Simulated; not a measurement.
# Phonon-limited resistivity of BeAu (P2_13), part 2 of 3

How good a conductor is BeAu (P2_13) when only phonons scatter, and how much computing does the answer need?

DFT PBEsol, scalar-relativistic, plane waves, PAW.

So far. Step 3 (Relaxing cell and atoms): The largest force is now 7.3e-4 eV/Å and the largest stress component 0.028 GPa. Step 4 (Relaxing tightly for phonons): The largest force is now 5.2e-4 eV/Å and the largest stress component 8.6e-5 GPa, small enough for phonons. The relaxed cell has a = 4.660 Å (conventional setting).

## 5. Resistivity: q 2×2×2, k 6×6×6, scattering 8×8×8

Phonons, couplings and the Boltzmann equation in one run.

input.yaml

```yaml
crystal:
  lattice:
    - [4.6604461084, 0.0, 0.0]
    - [0.0, 4.6604461084, 0.0]
    - [0.0, 0.0, 4.6604461084]
  atoms:
    - { symbol: Be, position: [0.8459759065, 0.8459759065, 0.8459759065] }
    - { symbol: Be, position: [0.6540240935, 0.1540240935, 0.3459759065] }
    - { symbol: Be, position: [0.3459759065, 0.6540240935, 0.1540240935] }
    - { symbol: Be, position: [0.1540240935, 0.3459759065, 0.6540240935] }
    - { symbol: Au, position: [0.1541500561, 0.1541500561, 0.1541500561] }
    - { symbol: Au, position: [0.3458499439, 0.8458499439, 0.6541500561] }
    - { symbol: Au, position: [0.6541500561, 0.3458499439, 0.8458499439] }
    - { symbol: Au, position: [0.8458499439, 0.6541500561, 0.3458499439] }
kpoints:
  mp_grid: { grid: [6, 6, 6] }
hamiltonian:
  xc: pbesol
scf:
  occupations: { method: methfessel_paxton, width: 0.2 }
output:
  eigenvalues: true
phonons:
  method: dfpt
  qmesh: [2, 2, 2]
  temperatures: { t_max: 1000, t_step: 50 }
  qpath:
    path:
      - [[0.0, 0.0, 0.0], [0.0, 0.5, 0.0], [0.5, 0.5, 0.0], [0.0, 0.0, 0.0], [0.5, 0.5, 0.5], [0.0, 0.5, 0.0]]
      - [[0.5, 0.5, 0.5], [0.5, 0.5, 0.0], [0.5, 0.0, 0.0]]
    npoints: 6
  electrical_resistivity:
    mesh: [8, 8, 8]
    temperatures: [20.0, 50.0, 80.0, 100.0, 150.0, 200.0, 273.0, 300.0, 400.0, 500.0, 600.0, 800.0]
  superconductivity: { mesh: [8, 8, 8] }
```

Command:

```bash
> dft run input.yaml --threads 16 --pin off --max-ram 61440MiB --backend cuda --events-out ev --progress --plain --runs-dir out
```

Numbers of over 12 decimals in the logs are rounded to 6 here.

Output:

```text
Warning: phonons: the dynamical matrix that this run interpolates holds no multipole term above the dipole-dipole one, and a site of this crystal is no centre of inversion, so its interpolated transverse optical and acoustic branches and sound speeds can stay off near Gamma, and the density of states and the thermodynamics with them. What a run solves at a wave vector of phonons.qpoints, Gamma apart, where the deck admits one, is free of this, and under fd what a larger phonons.supercell samples
[...]
Crystal: 8 atoms, lattice volume = 101.224 Å³
Basis set: ecut = 420 eV, 1935 PW (Γ), exchange–correlation on 64×64×64 points (8 copies of the dense FFT grid, shifted against one another)
Bands: 51, of which v1, the nominal top of the filled ones, is band 42 counted from 1 (41 counted from 0)
Symmetry: 12 space group operations
k-points: 24 of 216 (time reversal used)
[...]
SCF iter   1: F=—  HF=-52391.447745 eV  |F-HF|=—  |Δ(HF+E_count)|=         —  Δρ=4.45e-3  dr2=1.12e-2  ethr=1.77e-3  ⟨swp⟩=7.5  Hψ=5066  notcnv=0
[...]
SCF iter   2: F=—  HF=-52391.443828 eV  |F-HF|=—  |Δ(HF+E_count)|=   3.92e-3  S|Δr|=    0.00e0  Δρ=2.39e-3  dr2=3.44e-3  ethr=1.33e-5  ⟨swp⟩=2.2  Hψ=1944  notcnv=0
[...]
SCF iter   9: F=-52391.444061 eV  HF=-52391.444061 eV  |F-HF|=0.00e0  |Δ(HF+E_count)|=  5.09e-11  S|Δr|=    0.00e0  Δρ=6.06e-8  dr2=3.99e-12  ethr=1.00e-12  ⟨swp⟩=4.6  Hψ=5794  notcnv=0
SCF 1 converged in 9 iterations: F = -52391.444061 eV  dr2 = 3.99e-12
[...]
SCF iter   1: F=—  HF=-52391.442848 eV  |F-HF|=—  |Δ(HF+E_count)|=         —  Δρ=4.28e-7  dr2=2.09e-10  ethr=1.17e-7  ⟨swp⟩=3.1  Hψ=8112  notcnv=0
eigensolver tolerance schedule: the retry pair's looser diagonalisation over-reported the residual by 472145.07 of it (diagonalisation noise at an unbounded share of the residual, at the tolerance the schedule requests for it); recorded, not acted on — ethr = c·dr2/N_el stays at c = 1.0e-1
[...]
SCF iter   2: F=—  HF=-52391.444061 eV  |F-HF|=—  |Δ(HF+E_count)|=   1.21e-3  S|Δr|=    0.00e0  Δρ=2.49e-7  dr2=6.11e-11  ethr=1.00e-12  ⟨swp⟩=3.9  Hψ=3147  notcnv=0
[...]
SCF 2 converged in 4 iterations: F = -52391.444061 eV  dr2 = 1.77e-12
[...]
SCF 3 converged in 9 iterations: F = -52391.444061 eV  dr2 = 4.10e-12
[...]
SCF converged after 9 iterations
[...]
mean free path at 50 K (of a tensor a third of its trace): 186 nm by what each carries, 150 by the Fermi surface alone
  Hall coefficient in a weak field at 50 K (a third of the trace): 3.640e-11 m³/C (how far it moves between the two finest meshes is not known); by each state's relaxation time: 2.485e-11 m³/C; by a constant relaxation time: 1.639e-11 m³/C
[...]
the resistivity times a path that all electrons share, by the Fermi surface of the deck's mesh alone (a third of the trace): 1.740e-15 Ω·m²
  not converged in the mesh (λ; λ_tr; the resistivity at 20 K by 4.75 %; the resistivity at 50 K by 4.53 %; the resistivity at 80 K by 4.84 %; the resistivity at 100 K by 4.49 %; the resistivity at 150 K by 3.37 %; the resistivity at 200 K by 2.49 %; the resistivity at 800 K by 2.80 %): between neighbouring meshes, the two finest first, λ moves by 38.28 %, λ_tr by 35.29 % and the resistivity by up to 4.84 %; an estimate, no bound, puts it up to 6.7e-7 % above the Boltzmann equation's exact value after up to 5 iterations (at most 30 are made, fewer where the estimate is under 1.0e-6 % of each spin channel's own resistivity)
  vibrations of 8 cells: unjudged by the run; compare a larger repeat
  the changes of the potential over all sites missed a rigid shift's by 0.00 % (the site terms' by 0.00 %)
  at the force constants' own smearing the fine mesh and the k-points of their solves give squared frequencies that differ by 6.1 % of the larger at the most, at (-0.5, -0.5, -0.5)
--- Superconductivity: potentials and phonons of a 2×2×2 supercell ---
           mesh         λ    ħω_log (meV)  μ* declared at (meV)
          8×8×8    0.4505          20.939               31.226
          4×4×4    0.2781          20.227               30.455
  λ by the species' shares of the modes' patterns: Be 0.2361, Au 0.2144
  with the Fermi level up to 55.5 meV (the hardest mode) off, states and modes as they are: density of states 0.8672 to 0.9158 /eV of one spin and cell, λ 0.4380 to 0.4518
  transition temperature on the deck's mesh (K), isotropic and anisotropic, restricted to the Fermi surface (FSR) and over the full bandwidth (FBW), and the last with the density of states resolved in a narrower window:
        μ*   McMillan   Allen–Dynes      iso. FSR      iso. FBW    aniso. FSR    aniso. FBW  narrow window
      0.08      2.659         2.721         2.241         2.241         2.448         2.447          2.449
      0.10      1.886         1.925         1.514         1.515         1.690         1.690          1.691
      0.12      1.260         1.285         0.968         0.968         1.111         1.111          1.112
      0.13      1.003         1.021         0.755         0.755         0.882         0.882          0.882
      0.14      0.781         0.794         0.578         0.578         0.689         0.689          0.689
      0.16      0.438         0.445         0.317         0.317         0.398         0.398          0.398
      0.20      0.087         0.088    none_found    none_found         0.101         0.100          0.100
  none_found: no transition down to 0.1 K
  isotope coefficients −∂ln Tc/∂ln M under μ* = 0.13, the force constants as they are, of the isotropic transitions restricted to the Fermi surface and over the full bandwidth: Be -0.038 and -0.038, Au 0.321 and 0.320
  gaps at the Fermi level over the full bandwidth under μ* = 0.1, 0.422 K: 0.122 to 0.287 meV
[...]
not converged in the mesh (λ, the transition temperature): between neighbouring meshes, the two finest first, λ moves by 38.28 % and the anisotropic transition temperature over the full bandwidth at μ* = 0.13 by (not known); converged means that the two finest part by at most 2.00 % and 5.00 %
  vibrations of 8 cells: unjudged by the run; compare a larger repeat
[...]
```

Wall time 47 s (1 × NVIDIA GB200 with 16 threads of Arm Neoverse V2, shared host); peak memory 6.7 GiB.

This step gave:

```
zero-point energy                                                              : 0.3302 eV/cell
share of imaginary modes in the plain interpolation between solved wavevectors : 0
highest frequency, solved or plainly interpolated                              : 450.1 cm⁻¹
Debye temperature (second moment)                                              : 482 K
resistivity at 300 K                                                           : 20.07 μΩ cm
coupling constant λ                                                            : 0.4505
density of states at the Fermi level                                           : 0.9038 states/eV a spin and cell
log mean phonon energy ħω_log                                                  : 20.94 meV
transport coupling constant λ_tr                                               : 0.4246, 0.4246, 0.4246 (xx, yy, zz)
Drude plasma energy                                                            : 4.755, 4.755, 4.755 eV (xx, yy, zz)
resistivity times mean free path                                               : 17.4, 17.4, 17.4 × 10⁻¹⁶ Ω m² (xx, yy, zz)
second-moment phonon energy ħω₂                                                : 31.23 meV
```

The Eliashberg function α²F has structure finer than the step of the table below, so its rows give means over 1 meV, whole bins alone (the curve runs from 0.217 to 55.3 meV). Peaks (meV: height): α²F 8.9: 0.184, 13.2: 0.177, 17.1: 0.164, 37.9: 1.06, 41.0: 0.634, 50.9: 0.487, 53.5: 0.841; α²F tr 8.9: 0.206, 10.6: 0.201, 13.2: 0.175, 37.9: 0.901, 41.4: 0.567, 50.9: 0.446, 53.5: 0.682.

Table of Eliashberg function α²F by phonon energy; means over each step:

| phonon energy (meV) | α²F | α²F tr |
| --- | --- | --- |
| 1 | 8.4e-5 | 2.1e-5 |
| 2 | 0.00112 | 6.4e-4 |
| 3 | 0.00461 | 0.00297 |
| 4 | 0.00816 | 0.00663 |
| 5 | 0.0140 | 0.0143 |
| 6 | 0.0243 | 0.0282 |
| 7 | 0.0516 | 0.0623 |
| 8 | 0.0962 | 0.112 |
| 9 | 0.133 | 0.147 |
| 10 | 0.0934 | 0.111 |
| 11 | 0.131 | 0.162 |
| 12 | 0.0835 | 0.0900 |
| 13 | 0.127 | 0.131 |
| 14 | 0.0955 | 0.0953 |
| 15 | 0.0944 | 0.0884 |
| 16 | 0.0573 | 0.0509 |
| 17 | 0.112 | 0.110 |
| 18 | 0.00984 | 0.0103 |
| 19 | 0 | 0 |
| 20 | 0 | 0 |
| 21 | 0 | 0 |
| 22 | 0 | 0 |
| 23 | 0 | 0 |
| 24 | 0 | 0 |
| 25 | 0 | 0 |
| 26 | 0 | 0 |
| 27 | 0 | 0 |
| 28 | 0 | 0 |
| 29 | 0 | 0 |
| 30 | 0 | 0 |
| 31 | 0 | 0 |
| 32 | 0 | 0 |
| 33 | 0 | 0 |
| 34 | 0 | 0 |
| 35 | 0.0177 | 0.00764 |
| 36 | 0.399 | 0.244 |
| 37 | 0.927 | 0.701 |
| 38 | 0.759 | 0.633 |
| 39 | 0.383 | 0.317 |
| 40 | 0.404 | 0.349 |
| 41 | 0.572 | 0.503 |
| 42 | 0.162 | 0.157 |
| 43 | 0.00197 | 0.00235 |
| 44 | 0 | 0 |
| 45 | 0 | 0 |
| 46 | 0 | 0 |
| 47 | 0 | 0 |
| 48 | 0 | 0 |
| 49 | 0 | 0 |
| 50 | 0.0742 | 0.0659 |
| 51 | 0.301 | 0.283 |
| 52 | 0.103 | 0.0961 |
| 53 | 0.356 | 0.298 |
| 54 | 0.383 | 0.309 |

By its own test the run is not converged in the mesh. λ = 0.451 and 20.1 μΩ cm at 300 K. By the run's own test λ moves by 38 % between its two finest scattering meshes.

[end of part 2 of 3]

[Logs are printed without paths, hosts, clocks, repeated set-up lines and the standing remarks that a program may print on its own settings, such as how far it seeks lower states.]

[Hosts, paths, dates, database ids (printed as entryN), source tags and the programs' standing remarks are cut or masked in the printed files.]
